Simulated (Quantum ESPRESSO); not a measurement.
# 1T-PtTe2, 1 layer: solver and mixing choices, part 2 of 3

Aim: which eigensolver and mixing brings 1T-PtTe2, 1 layer to self-consistency fastest, and whether the result stays the same.

Quantum ESPRESSO 7.5; plane-wave DFT, PBE, GBRV ultrasoft pseudopotentials.

So far. Step 2 (Ground state: david, local-TF mixing, beta 0.4, history …): Inside the slab this potential holds the local part of the pseudopotentials, which can be repulsive at the nuclei; only its value in the vacuum has a meaning of its own. Step 3 (SCF with pw.x: david, plain mixing, beta 0.4, history 8): Counted from each run's own zero (the valence top), the vacuum level differs from the first run's by +1 meV.

### 4. Ground state: david, plain mixing, beta 0.7, history 8

File c2.in:

```
&control
  prefix = 'c2'
  outdir = './out'
  pseudo_dir = './pseudo'
  calculation = 'scf'
  tprnfor = .true.
/
&system
  ibrav = 0
  nat = 3
  ntyp = 2
  ecutwfc = 40
  ecutrho = 200
  occupations = 'smearing'
  smearing = 'fd'
  degauss = 0.004
  assume_isolated = 'esm'
  esm_bc = 'bc1'
/
&electrons
  conv_thr = 1e-07
  mixing_beta = 0.7
  electron_maxstep = 80
  mixing_mode = 'plain'
  diagonalization = 'david'
  mixing_ndim = 8
/
ATOMIC_SPECIES
  Te  127.6000  te_pbe_v1.uspp.F.UPF
  Pt  195.0840  pt_pbe_v1.4.uspp.F.UPF
CELL_PARAMETERS angstrom
  4.02000000000000 0.00000000000000 0.00000000000000
  -2.01000000000000 3.48142212321344 0.00000000000000
  0.00000000000000 0.00000000000000 19.44832677557552
ATOMIC_POSITIONS crystal
  Te  0.666666666667 0.333333333333 -0.062944406576
  Pt  0.000000000000 0.000000000000 0.000000000000
  Te  0.333333333333 0.666666666667 0.062944406576
K_POINTS automatic
  6 6 1 0 0 0
```

The run is started by

```bash
> OMP_NUM_THREADS=1 mpirun -n 4 pw.x -nk 2 -in c2.in > c2.out
```

The log of the run:

```text
[banner, memory and clock lines left out]
Program PWSCF v.7.5 starts
[...]
Message from routine setup:
[...]
number of electrons       =        28.00
     number of Kohn-Sham states=           18
     kinetic-energy cutoff     =      40.0000  Ry
     charge density cutoff     =     200.0000  Ry
[...]
number of k points=     7  Fermi-Dirac smearing, width (Ry)=  0.0040
[...]
Dense  grid:    87693 G-vectors     FFT dimensions: (  36,  36, 180)
[...]
negative rho (up, down):  1.786E-01 0.000E+00
     Starting wfcs are   20 randomized atomic wfcs
[...]
negative rho (up, down):  1.618E-01 0.000E+00
[...]
estimated scf accuracy    <       1.24535959 Ry
[...]
negative rho (up, down):  1.669E-01 0.000E+00
[...]
estimated scf accuracy    <       2.50691534 Ry
[...]
negative rho (up, down):  1.675E-01 0.000E+00
[...]
estimated scf accuracy    <       0.16800161 Ry
[...]
negative rho (up, down):  1.666E-01 0.000E+00
[...]
estimated scf accuracy    <       0.09688721 Ry
[...]
negative rho (up, down):  1.667E-01 0.000E+00
[...]
estimated scf accuracy    <       0.04147554 Ry
[...]
negative rho (up, down):  1.668E-01 0.000E+00
[...]
estimated scf accuracy    <       0.00059110 Ry
[...]
negative rho (up, down):  1.670E-01 0.000E+00
[...]
estimated scf accuracy    <       0.00385149 Ry
[...]
negative rho (up, down):  1.670E-01 0.000E+00
[...]
estimated scf accuracy    <       0.00181870 Ry
[...]
negative rho (up, down):  1.672E-01 0.000E+00
[...]
estimated scf accuracy    <       0.00004104 Ry
[...]
negative rho (up, down):  1.670E-01 0.000E+00
[...]
estimated scf accuracy    <       0.00006444 Ry
[...]
negative rho (up, down):  1.670E-01 0.000E+00
[...]
estimated scf accuracy    <       0.00004113 Ry
[...]
negative rho (up, down):  1.671E-01 0.000E+00
[...]
estimated scf accuracy    <       0.00004115 Ry
[...]
negative rho (up, down):  1.671E-01 0.000E+00
[...]
estimated scf accuracy    <       0.00000600 Ry
[...]
negative rho (up, down):  1.671E-01 0.000E+00
[...]
estimated scf accuracy    <       0.00000352 Ry
[...]
negative rho (up, down):  1.671E-01 0.000E+00
[...]
estimated scf accuracy    <       0.00002356 Ry
[...]
negative rho (up, down):  1.671E-01 0.000E+00
[...]
estimated scf accuracy    <       0.00000566 Ry
[...]
negative rho (up, down):  1.671E-01 0.000E+00
[...]
estimated scf accuracy    <       0.00000505 Ry
[...]
negative rho (up, down):  1.671E-01 0.000E+00
[...]
estimated scf accuracy    <       0.00000019 Ry
[...]
negative rho (up, down):  1.671E-01 0.000E+00
[...]
estimated scf accuracy    <       0.00000031 Ry
[...]
negative rho (up, down):  1.671E-01 0.000E+00
[...]
estimated scf accuracy    <       0.00000015 Ry
[...]
negative rho (up, down):  1.671E-01 0.000E+00
[...]
the Fermi energy is    -4.2672 ev
!    total energy              =    -263.73402926 Ry
     estimated scf accuracy    <       0.00000002 Ry
     smearing contrib. (-TS)   =      -0.00000207 Ry
     internal energy E=F+TS    =    -263.73402720 Ry
[...]
one-electron contribution =     346.11996100 Ry
     hartree contribution      =    -174.13968810 Ry
     xc contribution           =     -85.96886678 Ry
     ewald contribution        =    -349.74543332 Ry
     convergence has been achieved in  21 iterations
     negative rho (up, down):  1.671E-01 0.000E+00
[...]
Total force =     0.120180     Total SCF correction =     0.000238
[...]
```

Wall time 17 s (4 MPI ranks of Arm Neoverse V1, shared host); peak memory 0.56 GiB.

This step gave:

```
Fermi energy                                                   : -4.267 eV
valence top, on the run's zero                                 : -4.817 eV
conduction bottom, on the run's zero                           : -3.743 eV
vacuum line at the lower end of the cell, over the valence top : 4.817 eV
vacuum line at the upper end of the cell, over the valence top : 4.817 eV
```

The program's own clock; routines nest. Time by routine:

| routine | wall time (s) | calls |
| --- | --- | --- |
| PWSCF | 16.38 | 1 |
| electrons | 15.46 | 1 |
| c_bands | 8.91 | 21 |
| cegterg | 8.24 | 84 |
| h_psi | 5.85 | 610 |
| vloc_psi | 4.87 | 610 |
| fftw | 4.81 | 12176 |
| sum_band | 3.31 | 21 |
| newd | 2.19 | 22 |
| v_of_rho | 0.99 | 22 |
| calbec | 0.62 | 710 |
| init_run | 0.53 | 1 |
| fft | 0.51 | 295 |
| h_psi:calbec | 0.48 | 610 |

Counted from each run's own zero (the valence top), the vacuum level differs from the first run's by -0 meV.

### 5. Self-consistent run: david, TF mixing, beta 0.4, history 8

c3.in, as its differences from the input of step 4:

```diff
@@ -1,3 +1,3 @@
 &control
-  prefix = 'c2'
+  prefix = 'c3'
   outdir = './out'
@@ -21,5 +21,5 @@
   conv_thr = 1e-07
-  mixing_beta = 0.7
+  mixing_beta = 0.4
   electron_maxstep = 80
-  mixing_mode = 'plain'
+  mixing_mode = 'TF'
   diagonalization = 'david'
```

The run is started by

```bash
> OMP_NUM_THREADS=1 mpirun -n 4 pw.x -nk 2 -in c3.in > c3.out
```

The log of the run:

```text
[banner, memory and clock lines left out]
Program PWSCF v.7.5 starts
[...]
Message from routine setup:
[...]
number of electrons       =        28.00
     number of Kohn-Sham states=           18
     kinetic-energy cutoff     =      40.0000  Ry
     charge density cutoff     =     200.0000  Ry
[...]
number of k points=     7  Fermi-Dirac smearing, width (Ry)=  0.0040
[...]
Dense  grid:    87693 G-vectors     FFT dimensions: (  36,  36, 180)
[...]
negative rho (up, down):  1.786E-01 0.000E+00
     Starting wfcs are   20 randomized atomic wfcs
[...]
negative rho (up, down):  1.652E-01 0.000E+00
[...]
estimated scf accuracy    <       1.24535959 Ry
[...]
negative rho (up, down):  1.651E-01 0.000E+00
[...]
estimated scf accuracy    <       0.08640576 Ry
[...]
negative rho (up, down):  1.670E-01 0.000E+00
[...]
estimated scf accuracy    <       0.02344020 Ry
[...]
negative rho (up, down):  1.684E-01 0.000E+00
[...]
estimated scf accuracy    <       0.00923628 Ry
[...]
negative rho (up, down):  1.690E-01 0.000E+00
[...]
estimated scf accuracy    <       0.00414101 Ry
[...]
negative rho (up, down):  1.691E-01 0.000E+00
[...]
estimated scf accuracy    <       0.00014495 Ry
[...]
negative rho (up, down):  1.689E-01 0.000E+00
[...]
estimated scf accuracy    <       0.00011082 Ry
[...]
negative rho (up, down):  1.689E-01 0.000E+00
[...]
estimated scf accuracy    <       0.00004709 Ry
[...]
negative rho (up, down):  1.687E-01 0.000E+00
[...]
estimated scf accuracy    <       0.00001229 Ry
[...]
negative rho (up, down):  1.685E-01 0.000E+00
[...]
estimated scf accuracy    <       0.00003116 Ry
[...]
negative rho (up, down):  1.683E-01 0.000E+00
[...]
estimated scf accuracy    <       0.00001479 Ry
[...]
negative rho (up, down):  1.682E-01 0.000E+00
[...]
estimated scf accuracy    <       0.00000514 Ry
[...]
negative rho (up, down):  1.680E-01 0.000E+00
[...]
estimated scf accuracy    <       0.00000365 Ry
[...]
negative rho (up, down):  1.677E-01 0.000E+00
[...]
estimated scf accuracy    <       0.00000934 Ry
[...]
negative rho (up, down):  1.676E-01 0.000E+00
[...]
estimated scf accuracy    <       0.00001469 Ry
[...]
negative rho (up, down):  1.674E-01 0.000E+00
[...]
estimated scf accuracy    <       0.00000225 Ry
[...]
negative rho (up, down):  1.673E-01 0.000E+00
[...]
estimated scf accuracy    <       0.00000224 Ry
[...]
negative rho (up, down):  1.673E-01 0.000E+00
[...]
estimated scf accuracy    <       0.00000034 Ry
[...]
negative rho (up, down):  1.673E-01 0.000E+00
[...]
estimated scf accuracy    <       0.00000054 Ry
[...]
negative rho (up, down):  1.672E-01 0.000E+00
[...]
estimated scf accuracy    <       0.00000143 Ry
[...]
negative rho (up, down):  1.671E-01 0.000E+00
[...]
the Fermi energy is    -4.2640 ev
!    total energy              =    -263.73402927 Ry
     estimated scf accuracy    <       0.00000008 Ry
     smearing contrib. (-TS)   =      -0.00000207 Ry
     internal energy E=F+TS    =    -263.73402720 Ry
[...]
one-electron contribution =     346.11530315 Ry
     hartree contribution      =    -174.13477943 Ry
     xc contribution           =     -85.96911761 Ry
     ewald contribution        =    -349.74543332 Ry
     convergence has been achieved in  21 iterations
     negative rho (up, down):  1.671E-01 0.000E+00
[...]
Total force =     0.120091     Total SCF correction =     0.000091
[...]
```

Run time: 16 s. Hardware: 4 MPI ranks; peak memory 0.6 GiB; 65 s of CPU time.

Numbers from this step:

```
Fermi energy                                                   : -4.264 eV
valence top, on the run's zero                                 : -4.814 eV
conduction bottom, on the run's zero                           : -3.740 eV
vacuum line at the lower end of the cell, over the valence top : 4.814 eV
vacuum line at the upper end of the cell, over the valence top : 4.814 eV
```

The program's own clock; routines nest. Time by routine:

| routine | wall time (s) | calls |
| --- | --- | --- |
| PWSCF | 15.79 | 1 |
| electrons | 14.86 | 1 |
| c_bands | 8.29 | 21 |
| cegterg | 7.77 | 84 |
| h_psi | 5.54 | 610 |
| vloc_psi | 4.6 | 610 |
| fftw | 4.59 | 11354 |
| sum_band | 3.34 | 21 |
| newd | 2.19 | 22 |
| v_of_rho | 1 | 22 |
| calbec | 0.6 | 710 |
| init_run | 0.54 | 1 |
| fft | 0.51 | 295 |
| h_psi:calbec | 0.46 | 610 |

Counted from each run's own zero (the valence top), the vacuum level differs from the first run's by -3 meV.

### 6. SCF with pw.x: david, local-TF mixing, beta 0.7, history 8

c4.in, as its differences from the input of step 5:

```diff
@@ -1,3 +1,3 @@
 &control
-  prefix = 'c3'
+  prefix = 'c4'
   outdir = './out'
@@ -21,5 +21,5 @@
   conv_thr = 1e-07
-  mixing_beta = 0.4
+  mixing_beta = 0.7
   electron_maxstep = 80
-  mixing_mode = 'TF'
+  mixing_mode = 'local-TF'
   diagonalization = 'david'
```

The run is started by

```bash
> OMP_NUM_THREADS=1 mpirun -n 4 pw.x -nk 2 -in c4.in > c4.out
```

The log of the run:

```text
[banner, memory and clock lines left out]
Program PWSCF v.7.5 starts
[...]
Message from routine setup:
[...]
number of electrons       =        28.00
     number of Kohn-Sham states=           18
     kinetic-energy cutoff     =      40.0000  Ry
     charge density cutoff     =     200.0000  Ry
[...]
number of k points=     7  Fermi-Dirac smearing, width (Ry)=  0.0040
[...]
Dense  grid:    87693 G-vectors     FFT dimensions: (  36,  36, 180)
[...]
negative rho (up, down):  1.786E-01 0.000E+00
     Starting wfcs are   20 randomized atomic wfcs
[...]
negative rho (up, down):  1.596E-01 0.000E+00
[...]
estimated scf accuracy    <       1.24535959 Ry
[...]
negative rho (up, down):  1.680E-01 0.000E+00
[...]
estimated scf accuracy    <       0.09738807 Ry
[...]
negative rho (up, down):  1.719E-01 0.000E+00
[...]
estimated scf accuracy    <       0.01608447 Ry
[...]
negative rho (up, down):  1.710E-01 0.000E+00
[...]
estimated scf accuracy    <       0.00415698 Ry
[...]
negative rho (up, down):  1.702E-01 0.000E+00
[...]
estimated scf accuracy    <       0.00126340 Ry
[...]
negative rho (up, down):  1.690E-01 0.000E+00
[...]
estimated scf accuracy    <       0.00004132 Ry
[...]
negative rho (up, down):  1.683E-01 0.000E+00
[...]
estimated scf accuracy    <       0.00003738 Ry
[...]
negative rho (up, down):  1.674E-01 0.000E+00
[...]
estimated scf accuracy    <       0.00000626 Ry
[...]
negative rho (up, down):  1.673E-01 0.000E+00
[...]
estimated scf accuracy    <       0.00000308 Ry
[...]
negative rho (up, down):  1.671E-01 0.000E+00
[...]
estimated scf accuracy    <       0.00000288 Ry
[...]
negative rho (up, down):  1.671E-01 0.000E+00
[...]
estimated scf accuracy    <       0.00000151 Ry
[...]
negative rho (up, down):  1.671E-01 0.000E+00
[...]
estimated scf accuracy    <       0.00000023 Ry
[...]
negative rho (up, down):  1.671E-01 0.000E+00
[...]
estimated scf accuracy    <       0.00000020 Ry
[...]
negative rho (up, down):  1.671E-01 0.000E+00
[...]
the Fermi energy is    -4.2678 ev
!    total energy              =    -263.73402926 Ry
     estimated scf accuracy    <       0.00000002 Ry
     smearing contrib. (-TS)   =      -0.00000207 Ry
     internal energy E=F+TS    =    -263.73402720 Ry
[...]
one-electron contribution =     346.11249939 Ry
     hartree contribution      =    -174.13190964 Ry
     xc contribution           =     -85.96918363 Ry
     ewald contribution        =    -349.74543332 Ry
     convergence has been achieved in  14 iterations
     negative rho (up, down):  1.671E-01 0.000E+00
[...]
Total force =     0.119936     Total SCF correction =     0.000264
[...]
```

Wall time 14 s (4 MPI ranks); peak memory 0.54 GiB; 58 s of CPU time.

This step gave:

| Property | Result |
| --- | --- |
| Fermi energy | -4.268 eV |
| valence top, on the run's zero | -4.818 eV |
| conduction bottom, on the run's zero | -3.744 eV |
| vacuum line at the lower end of the cell, over the valence top | 4.818 eV |
| vacuum line at the upper end of the cell, over the valence top | 4.818 eV |

The program's own clock; routines nest. Time by routine:

| routine | wall time (s) | calls |
| --- | --- | --- |
| PWSCF | 13.9 | 1 |
| electrons | 12.98 | 1 |
| c_bands | 6.44 | 14 |
| cegterg | 6.06 | 56 |
| h_psi | 4.24 | 519 |
| vloc_psi | 3.51 | 519 |
| fftw | 3.45 | 8786 |
| mix_rho | 2.28 | 14 |
| sum_band | 2.2 | 14 |
| newd | 1.5 | 15 |
| ffts | 1.15 | 1628 |
| v_of_rho | 0.68 | 15 |
| init_run | 0.54 | 1 |
| calbec | 0.46 | 591 |

Counted from each run's own zero (the valence top), the vacuum level differs from the first run's by +0 meV.

### 7. Ground state: david, local-TF mixing, beta 0.2, history 8

c5.in, as its differences from the input of step 6:

```diff
@@ -1,3 +1,3 @@
 &control
-  prefix = 'c4'
+  prefix = 'c5'
   outdir = './out'
@@ -21,3 +21,3 @@
   conv_thr = 1e-07
-  mixing_beta = 0.7
+  mixing_beta = 0.2
   electron_maxstep = 80
```

The run is started by

```bash
> OMP_NUM_THREADS=1 mpirun -n 4 pw.x -nk 2 -in c5.in > c5.out
```

The log of the run:

```text
[banner, memory and clock lines left out]
Program PWSCF v.7.5 starts
[...]
Message from routine setup:
[...]
number of electrons       =        28.00
     number of Kohn-Sham states=           18
     kinetic-energy cutoff     =      40.0000  Ry
     charge density cutoff     =     200.0000  Ry
[...]
number of k points=     7  Fermi-Dirac smearing, width (Ry)=  0.0040
[...]
Dense  grid:    87693 G-vectors     FFT dimensions: (  36,  36, 180)
[...]
negative rho (up, down):  1.786E-01 0.000E+00
     Starting wfcs are   20 randomized atomic wfcs
[...]
negative rho (up, down):  1.717E-01 0.000E+00
[...]
estimated scf accuracy    <       1.24535959 Ry
[...]
negative rho (up, down):  1.584E-01 0.000E+00
[...]
estimated scf accuracy    <       0.80445979 Ry
[...]
negative rho (up, down):  1.644E-01 0.000E+00
[...]
estimated scf accuracy    <       0.01329134 Ry
[...]
negative rho (up, down):  1.690E-01 0.000E+00
[...]
estimated scf accuracy    <       0.01738080 Ry
[...]
negative rho (up, down):  1.796E-01 0.000E+00
[...]
estimated scf accuracy    <       0.01109566 Ry
[...]
negative rho (up, down):  1.754E-01 0.000E+00
[...]
estimated scf accuracy    <       0.00735186 Ry
[...]
negative rho (up, down):  1.724E-01 0.000E+00
[...]
estimated scf accuracy    <       0.00763105 Ry
[...]
negative rho (up, down):  1.697E-01 0.000E+00
[...]
estimated scf accuracy    <       0.00204433 Ry
[...]
negative rho (up, down):  1.696E-01 0.000E+00
[...]
estimated scf accuracy    <       0.00028176 Ry
[...]
negative rho (up, down):  1.701E-01 0.000E+00
[...]
estimated scf accuracy    <       0.00039660 Ry
[...]
negative rho (up, down):  1.695E-01 0.000E+00
[...]
estimated scf accuracy    <       0.00006613 Ry
[...]
negative rho (up, down):  1.680E-01 0.000E+00
[...]
estimated scf accuracy    <       0.00004026 Ry
[...]
negative rho (up, down):  1.678E-01 0.000E+00
[...]
estimated scf accuracy    <       0.00006085 Ry
[...]
negative rho (up, down):  1.676E-01 0.000E+00
[...]
estimated scf accuracy    <       0.00001273 Ry
[...]
negative rho (up, down):  1.677E-01 0.000E+00
[...]
estimated scf accuracy    <       0.00018368 Ry
[...]
negative rho (up, down):  1.677E-01 0.000E+00
[...]
estimated scf accuracy    <       0.00027620 Ry
[...]
negative rho (up, down):  1.673E-01 0.000E+00
[...]
estimated scf accuracy    <       0.00021813 Ry
[...]
negative rho (up, down):  1.672E-01 0.000E+00
[...]
estimated scf accuracy    <       0.00000916 Ry
[...]
negative rho (up, down):  1.672E-01 0.000E+00
[...]
estimated scf accuracy    <       0.00000998 Ry
[...]
negative rho (up, down):  1.671E-01 0.000E+00
[...]
estimated scf accuracy    <       0.00000212 Ry
[...]
negative rho (up, down):  1.671E-01 0.000E+00
[...]
estimated scf accuracy    <       0.00001554 Ry
[...]
negative rho (up, down):  1.670E-01 0.000E+00
[...]
estimated scf accuracy    <       0.00000156 Ry
[...]
negative rho (up, down):  1.671E-01 0.000E+00
[...]
estimated scf accuracy    <       0.00000022 Ry
[...]
negative rho (up, down):  1.671E-01 0.000E+00
[...]
estimated scf accuracy    <       0.00000033 Ry
[...]
negative rho (up, down):  1.671E-01 0.000E+00
[...]
the Fermi energy is    -4.2676 ev
!    total energy              =    -263.73402921 Ry
     estimated scf accuracy    <       0.00000006 Ry
     smearing contrib. (-TS)   =      -0.00000207 Ry
     internal energy E=F+TS    =    -263.73402714 Ry
[...]
one-electron contribution =     346.10898334 Ry
     hartree contribution      =    -174.12829136 Ry
     xc contribution           =     -85.96928581 Ry
     ewald contribution        =    -349.74543332 Ry
     convergence has been achieved in  25 iterations
     negative rho (up, down):  1.671E-01 0.000E+00
[...]
Total force =     0.119785     Total SCF correction =     0.000487
[...]
```

The job ended after 23 s (4 MPI ranks; peak memory 0.65 GiB; 93 s of CPU time).

The program's own clock; routines nest. Time by routine:

| routine | wall time (s) | calls |
| --- | --- | --- |
| PWSCF | 22.7 | 1 |
| electrons | 21.78 | 1 |
| c_bands | 9.95 | 25 |
| cegterg | 9.06 | 100 |
| h_psi | 6.47 | 694 |
| vloc_psi | 5.38 | 694 |
| fftw | 5.36 | 13588 |
| mix_rho | 4.25 | 25 |
| sum_band | 3.92 | 25 |
| newd | 2.57 | 26 |
| ffts | 2.12 | 3003 |
| v_of_rho | 1.17 | 26 |
| calbec | 0.69 | 810 |
| fft | 0.59 | 347 |

Counted from each run's own zero (the valence top), the vacuum level differs from the first run's by +0 meV.

(Continued in part 3 of 3.)

[Logs are printed without paths, hosts, clocks, repeated set-up lines and the standing remarks that a program may print on its own settings, such as how far it seeks lower states.]

[Hosts, paths, dates, database ids (printed as entryN), source tags and the programs' standing remarks are cut or masked in the printed files.]

[Maps of the electrostatic potential energy from the unnamed code leave out the sawtooth potential of an applied field or a dipole correction, so their vacuum need not be flat; planar profiles and work functions include it.]
